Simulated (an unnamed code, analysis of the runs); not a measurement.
# Scatterers in a linear Cu chain, part 3 of 3

Wanted: T(E), conductance and thermopower of the chain with each of a few defects.

unnamed code; DFT RPBE, plane waves, PAW; relaxation of a chain's period (the session's first sound run).

So far, conductance of the junction (G₀): step 5 (the open system, 15 atoms, defect NO placed at the side, bridge site) 0.782; step 8 (transmission, 14 atoms, defect F placed at the side, top site) 0.215.

### Step 11. Transmission between the leads, 13 atoms, defect one Cu replaced by Se

This step: DFT RPBE, plane waves, PAW; transmission of a junction in a chain (unnamed code).

File input.yaml:

```yaml
crystal:
  lattice:
    - [7.5, 0.0, 0.0]
    - [0.0, 7.5, 0.0]
    - [0.0, 0.0, 30.259104666]
  atoms:
    - { symbol: Cu, position: [0.5, 0.5, 3.0e-10] }
    - { symbol: Cu, position: [0.5, 0.5, 0.0774721808] }
    - { symbol: Cu, position: [0.5, 0.5, 0.1549443613] }
    - { symbol: Cu, position: [0.5, 0.5, 0.2324165418] }
    - { symbol: Cu, position: [0.5, 0.5, 0.3105428691] }
    - { symbol: Cu, position: [0.5, 0.5, 0.3877301547] }
    - { symbol: Se, position: [0.5, 0.5, 0.461358136] }
    - { symbol: Cu, position: [0.5, 0.5, 0.5349870565] }
    - { symbol: Cu, position: [0.5, 0.5, 0.6121740731] }
    - { symbol: Cu, position: [0.5, 0.5, 0.6903106712] }
    - { symbol: Cu, position: [0.5, 0.5, 0.7675834583] }
    - { symbol: Cu, position: [0.5, 0.5, 0.8450556388] }
    - { symbol: Cu, position: [0.5, 0.5, 0.9225278193] }
kpoints:
  mp_grid: { grid: [1, 1, 4] }
scf:
  occupations: { method: fermi_dirac, width: 0.05 }
hamiltonian:
  xc: rpbe
output:
  transmission:
    e_range: [-2, 2]
    de: 0.035
    kmesh: [1, 1]
    reduced_basis: true
    leads: [[12, 0]]
  dos: { projected: true, e_range: [-4, 3] }
  write_potential: true
  write_density: true
  volumetric_format: npy
```

Command:

```console
dft run input.yaml --threads 4 --pin off --max-ram 8192MiB --backend cpu --events-out ev --progress --plain --runs-dir out
```

The job ended after 54 s (4 threads of Intel Xeon Platinum 8488C (Sapphire Rapids), shared host; peak memory 3 GiB; 3.3 min of CPU time).

Numbers from this step:

| Property | Result |
| --- | --- |
| energy at zero smearing | -85019.2675 eV |
| transmission at the energy nearest the Fermi level, one spin | 0.5433 |
| step of the lead's Hamiltonian | 18.3 meV |
| conductance of the junction | 0.5476 G₀ |

Table of transmission, one spin by energy, zero at the Fermi level:

energy (eV), transmission, one spin and a bar from the least value:
```
   -2.000       0.88 ###############
   -1.895       0.93 ################
   -1.790       0.98 #################
   -1.685       1.00 ##################
   -1.615       0.98 #################
   -1.510       1.38 ############################
   -1.475       1.45 #############################
   -1.405       1.40 ############################
   -1.300       1.15 ######################
   -1.195       1.15 #####################
   -1.160       1.29 #########################
   -1.090       0.47 ####
   -0.985       0.53 #####
   -0.915       1.24 ########################
   -0.810       1.47 ##############################
   -0.705       1.18 ######################
   -0.600       0.82 #############
   -0.495       0.77 ###########
   -0.390       0.88 ##############
   -0.285       0.95 ################
   -0.250       0.95 ################
   -0.215       0.95 ################
   -0.110       0.79 ############
   -0.005       0.54 ######
    0.100       0.50 ####
    0.205       0.46 ###
    0.310       0.43 ###
    0.415       0.40 ##
    0.485       0.39 ##
    0.590       0.37 #
    0.695       0.36 #
    0.800       0.36 #
    0.905       0.35 #
    1.010       0.35 
    1.115       0.35 
    1.185       0.35 
    1.290       0.35 
    1.395       0.35 
    1.500       0.35 
    1.605       0.34 
    1.710       0.34 
    1.815       0.33 
    1.885       0.33
```

Table of open channels of the lead, one spin by energy, zero at the Fermi level:

energy (eV), open channels of the lead, one spin and a bar from the least value:
```
   -2.000       1.00 
   -1.895       1.00 
   -1.790       1.00 
   -1.685       1.00 
   -1.615       1.00 
   -1.510       3.00 ############
   -1.405       3.00 ############
   -1.300       3.00 ############
   -1.195       3.00 ############
   -1.090       3.00 ############
   -0.985       3.00 ############
   -0.915       4.00 ##################
   -0.810       4.00 ##################
   -0.705       6.00 ##############################
   -0.600       6.00 ##############################
   -0.495       6.00 ##############################
   -0.390       4.00 ##################
   -0.285       4.00 ##################
   -0.215       4.00 ##################
   -0.110       3.00 ############
   -0.005       1.00 
    0.100       1.00 
    0.205       1.00 
    0.310       1.00 
    0.415       1.00 
    0.485       1.00 
    0.590       1.00 
    0.695       1.00 
    0.800       1.00 
    0.905       1.00 
    1.010       1.00 
    1.115       1.00 
    1.185       1.00 
    1.290       1.00 
    1.395       1.00 
    1.500       1.00 
    1.605       1.00 
    1.710       1.00 
    1.815       1.00 
    1.885       1.00
```

Projected DOS an atom over height of the atomic layer and energy from the Fermi level. Layers: Cu Cu Cu Cu Cu Cu Se Cu Cu Cu Cu Cu Cu (hydrogen named only where alone); broadened by a Gaussian of 0.15 eV, since few k-points sample the long cell.

Ten even steps from '0' (0.0 states/eV) to '9' (13.1 states/eV), each cell a mean:
```
0000000000000
0000000000000
0000000000000
0000000000000
0000000000000
0000002000000
3331113111333
6484401044846
8877900097788
5647610167465
2222360633222
2223270723222
1111120212111
0000130310000
0000021200000
0000011100000
0000000000000
0000000000000
0000000000000
0000000000000
0000000000000
0000000000000
```
Columns: height of the atomic layer (Å) from 9.1e-9 to 27.9; rows upwards: energy from the Fermi level (eV) from -3.98 to 1.47.

The conductance is 0.548 G₀, with 1 channel a spin open in the lead. The lead's Hamiltonian steps by 18.3 meV, which the program lets pass, though it counts in the error estimate. The largest term of the program's error estimate is 7 %.

### Step 12. Conductance and thermopower from T(E), 13 atoms

This step: Landauer integrals over the computed T(E), interpolated linearly between its energies (analysis of the runs above).

This step gave:

- conductance at 300 K, interpolated from T(E): 0.5478 G₀
- thermopower at 300 K: 10.68 μV/K
- Lorenz number over L0: 1.066

T(E) held rigid; rough near sharp steps of T(E). Table of conductance at 300 K by shift of the leads' level:

```csv
shift of the leads' level (eV),conductance at 300 K (G₀)
-1.65,1.000
-1.55,1.18
-1.40,1.36
-1.30,1.18
-1.20,1.13
-1.10,0.735
-0.95,0.956
-0.85,1.38
-0.75,1.32
-0.65,0.984
-0.50,0.782
-0.40,0.862
-0.30,0.933
-0.15,0.858
-0.05,0.602
0.05,0.520
0.15,0.479
0.30,0.430
0.40,0.406
0.50,0.387
0.65,0.367
0.75,0.359
0.85,0.353
0.95,0.350
1.10,0.348
1.20,0.347
1.30,0.347
1.40,0.346
1.55,0.344
1.65,0.341
```

T(E) held rigid; rough near sharp steps of T(E). Table of thermopower at 300 K by shift of the leads' level:

```csv
shift of the leads' level (eV),thermopower at 300 K (μV/K)
-1.65,-2.95
-1.55,-19.5
-1.40,6.94
-1.30,9.26
-1.20,4.18
-1.10,53.8
-0.95,-47.9
-0.85,-8.73
-0.75,14.0
-0.65,22.3
-0.50,-2.41
-0.40,-7.61
-0.30,-2.91
-0.15,16.7
-0.05,20.9
0.05,7.05
0.15,5.74
0.30,4.70
0.40,3.92
0.50,3.13
0.65,2.04
0.75,1.42
0.85,0.903
0.95,0.508
1.10,0.151
1.20,0.0630
1.30,0.0829
1.40,0.194
1.55,0.489
1.65,0.739
```

The two levels move by half the bias each and T(E) is held rigid. The current from the zero-bias T(E) by bias:

```csv
bias (V),current from the zero-bias T(E) (μA)
0.000,0
0.100,4.28
0.200,8.80
0.300,13.8
0.400,19.1
0.500,24.5
0.600,29.8
0.700,35.0
0.800,40.0
0.900,44.8
1.000,49.4
1.100,53.9
1.200,58.5
1.300,63.5
1.400,69.1
1.500,75.3
1.600,81.9
1.700,88.8
1.800,95.3
1.900,101
2.000,105
```

The thermopower is 10.7 μV/K. The Lorenz ratio is 1.07, where the Wiedemann-Franz law gives 1. Moving the level by up to 0.1 eV either way gives 6.1 to 27 μV/K.

### Step 13. A repeat with changed settings

This step: DFT RPBE, plane waves, PAW; transmission of a junction in a chain; changed: output.transmission.e_range = [-1, 1], output.transmission.de = 0.05, output.transmission.reduced_basis = false (unnamed code).

System of this step: linear Cu chain, NO placed at the side, bridge site. The cell holds 15 atoms: 13 Cu, 1 N and 1 O. Its edges and angles: a = 7.500 Å, b = 7.500 Å, c = 30.475 Å, α = 90.0°, β = 90.0°, γ = 90.0°. Regions: held atoms, 7 atoms (7 Cu); free atoms, 8 atoms (6 Cu, 1 N and 1 O). Vacuum lies along a and b. The structure's axis is c.

The atoms of the transmission run (NO placed at the side, bridge site) are kept and the input is varied, to see whether the result depends on it. The ELF is not written this time.

File input.yaml:

```yaml
crystal:
  lattice:
    - [7.5, 0.0, 0.0]
    - [0.0, 7.5, 0.0]
    - [0.0, 0.0, 30.475104666]
  atoms:
    - { symbol: Cu, position: [0.5, 0.5, 0.0] }
    - { symbol: Cu, position: [0.5, 0.5, 0.076923077] }
    - { symbol: Cu, position: [0.5, 0.5, 0.153846154] }
    - { symbol: Cu, position: [0.5, 0.5, 0.230769231] }
    - { symbol: Cu, position: [0.5, 0.6346148744, 0.3015248092] }
    - { symbol: Cu, position: [0.5, 0.4947787196, 0.3718522408] }
    - { symbol: Cu, position: [0.5, 0.6281056697, 0.4423336962] }
    - { symbol: Cu, position: [0.5, 0.629435136, 0.5578698696] }
    - { symbol: Cu, position: [0.5, 0.4953661401, 0.6283139744] }
    - { symbol: Cu, position: [0.5, 0.6361648786, 0.6986086497] }
    - { symbol: Cu, position: [0.5, 0.5, 0.769230769] }
    - { symbol: Cu, position: [0.5, 0.5, 0.846153846] }
    - { symbol: Cu, position: [0.5, 0.5, 0.923076923] }
    - { symbol: "N", position: [0.5, 0.7308965011, 0.4999982634] }
    - { symbol: O, position: [0.5, 0.8937058702, 0.4999121868] }
kpoints:
  mp_grid: { grid: [1, 1, 4] }
scf:
  occupations: { method: fermi_dirac, width: 0.05 }
hamiltonian:
  xc: rpbe
output:
  transmission:
    e_range: [-1, 1]
    de: 0.05
    kmesh: [1, 1]
    reduced_basis: false
    leads: [[12, 0]]
  dos: { projected: true, e_range: [-4, 3] }
  write_potential: true
  write_density: true
  volumetric_format: npy
```

Run time: 1.8 min. Hardware: 4 threads; peak memory 3.1 GiB; 6.7 min of CPU time.

Numbers from this step:

```yaml
energy_at_zero_smearing: -87126.2827 eV
transmission_at_the_energy_nearest_the_fermi_level_one_spin: 0.7857
step_of_the_lead_s_hamiltonian: 29.6 meV
```

The transmission, one spin by energy, zero at the Fermi level:

energy (eV), transmission, one spin and a bar from the least value:
```
   -1.000      0.301 #######
   -0.900      0.123 #
   -0.800      0.200 ###
   -0.700      0.106 
   -0.600      0.133 #
   -0.500      0.371 #########
   -0.450      0.531 ##############
   -0.350      0.831 ########################
   -0.250      1.000 ##############################
   -0.150      0.962 #############################
   -0.050      0.830 ########################
    0.000      0.786 #######################
    0.050      0.735 #####################
    0.150      0.630 ##################
    0.250      0.532 ##############
    0.350      0.444 ###########
    0.450      0.367 #########
    0.500      0.334 ########
    0.600      0.275 ######
    0.700      0.226 ####
    0.800      0.188 ###
    0.900      0.157 ##
    1.000      0.133 #
```

Open channels of the lead, one spin against energy, zero at the Fermi level:

```csv
energy (eV),"open channels of the lead, one spin"
-1.000,4
-0.950,4
-0.900,4
-0.850,4
-0.800,6
-0.750,6
-0.700,6
-0.600,6
-0.550,6
-0.500,6
-0.450,4
-0.400,4
-0.350,4
-0.300,4
-0.250,4
-0.200,4
-0.150,3
-0.100,1
-0.050,1
0.000,1
0.050,1
0.100,1
0.150,1
0.200,1
0.250,1
0.300,1
0.350,1
0.400,1
0.450,1
0.500,1
0.550,1
0.600,1
0.700,1
0.750,1
0.800,1
0.850,1
0.900,1
0.950,1
1.000,1
```

It took 1.8 min against 56 s for the run it varies; the program gives no conductance for this window, step and temperature, so that result is lost.

Side by side:

```csv
quantity,this run,the run it varies,difference
"transmission at the energy nearest the Fermi level, one spin",0.78568,0.79053,-0.00485
```

The transmission at the Fermi level comes to 0.786.

### Step 14. What came out

```json
{
  "conductance of the perfect wire": "1.07 G₀",
  "conductance, NO placed at the side, bridge site": "0.782 G₀",
  "thermopower, NO placed at the side, bridge site": "8.07 μV/K",
  "conductance, F placed at the side, top site": "0.215 G₀ (one error term of 63 %, so a rough value at best)",
  "thermopower, F placed at the side, top site": "25.2 μV/K (rough, as the conductance is)",
  "conductance, one Cu replaced by Se": "0.548 G₀",
  "thermopower, one Cu replaced by Se": "10.7 μV/K"
}
```

Summed over the computed window, 15 % of the lead's open channels pass the defect; the conductance at 300 K is 0.782 G₀. With NO placed at the side, bridge site, 76 % of the conductance of that run's own lead (1.03 G₀) is left. With F placed at the side, top site, 14 % of the conductance of that run's own lead (1.56 G₀) is left, but 20 % of the perfect wire's own run (1.07 G₀): the two leads differ, so the share is not well defined. With one Cu replaced by Se, 50 % of the conductance of that run's own lead (1.09 G₀) is left. Transport is coherent and elastic here: the atoms are frozen, so scattering by vibrations plays no part. In 1 junction run the lead taken from the cell conducts 1.56 G₀ against 1.07 G₀ for the perfect chain's own run, a sign of another magnetic state or a shifted level there. With NO placed at the side, bridge site and F placed at the side, top site several atoms of the wire itself moved far in the relaxation, so the changed stretch between the held leads may scatter as well as the defect. Adsorbates are named by the site where they were placed; the distances after each relaxation show where they ended. In 3 runs the program finds the step of the lead's Hamiltonian too large, so longer leads may change the transmission. One term of the program's error estimate for a conductance, of a junction or of the perfect wire, reaches 63 % in this session. The adsorbed F moved by 2.1 Å in the relaxation, so the site named is where it was put. The program marked the mesh across the current as unconverged (a run): one point across may be too few, as where atoms come near their images or a face has no vacuum. Conductances of a perfect chain off the multiples of half a G0 come from band edges within the thermal window; the square box also splits pairs of bands that an isolated chain keeps degenerate, which moves such edges. The lead's cell of one atom keeps the chain straight and evenly spaced; a zigzag or dimerised form may lie lower.

[Logs are printed without paths, hosts, clocks, repeated set-up lines and the standing remarks that a program may print on its own settings, such as how far it seeks lower states.]

[Hosts, paths, dates, database ids (printed as entryN), source tags and the programs' standing remarks are cut or masked in the printed files.]
